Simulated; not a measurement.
# Calculated records

```
! title: Lattice dynamics of TaCd3 (built on the sites of a database entry of NbCd3)
! method: DFT r2SCAN, scalar-relativistic, plane waves, PAW
! program: unnamed code
! settings of one run: cutoff 500 eV, 8×8×8 k-mesh, 2×2×2 q-mesh, Methfessel-Paxton occupations, smearing width 0.15 eV
! cost: 4 runs, 10 min in all on 8 threads of Arm Neoverse V1, shared host (the runs of this entry)
! notes: The structure was built from a prototype and need not be the compound’s stable phase. With no gap, or one that is small against the smearing, the frequencies hang on the k mesh and the smearing, most of all near Kohn anomalies. The phonon runs are without spin polarisation, although the cell has an odd electron count. Spin-orbit coupling is left out, which can matter for the heavy elements here. The starting cell was built on a prototype and not taken from a measurement, so the phase need not exist. The q mesh stands for a supercell only 8.5 Å across, so branches between the solved wavevectors are rough. [rest of the remark cut]
! space group after relaxation (within 0.01 Å): Pm-3m
! volume per atom: 19.3 Å³
! electronic character: no gap on this mesh
! highest optical mode at the zone centre (no LO-TO term): 167 cm⁻¹
! lowest optical zone-centre mode: 108 cm⁻¹
! lowest mode on the q mesh (acoustic modes at Γ apart): 72.1 cm⁻¹
! highest frequency on the path or at a solved wavevector: 174 cm⁻¹
! zero-point energy per atom: 21.3 meV
! heat capacity at 300 K: 24.3 J/(mol atoms K)
! vibrational entropy at 300 K: 41.4 J/(mol atoms K)
! Debye temperature (second moment): 221 K
! imaginary modes on the 2×2×2 q mesh: none
CELL_PARAMETERS angstrom
4.25787 0.00000 0.00000
0.00000 4.25787 0.00000
0.00000 0.00000 4.25787
ATOMIC_POSITIONS crystal
Ta 0.00000 0.00000 0.00000
Cd 0.00000 0.50000 0.50000
Cd 0.50000 0.00000 0.50000
Cd 0.50000 0.50000 0.00000
```

[Logs are printed without paths, hosts, clocks, repeated set-up lines and the standing remarks that a program may print on its own settings, such as how far it seeks lower states.]

[Hosts, paths, dates, database ids (printed as entryN), source tags and the programs' standing remarks are cut or masked in the printed files.]
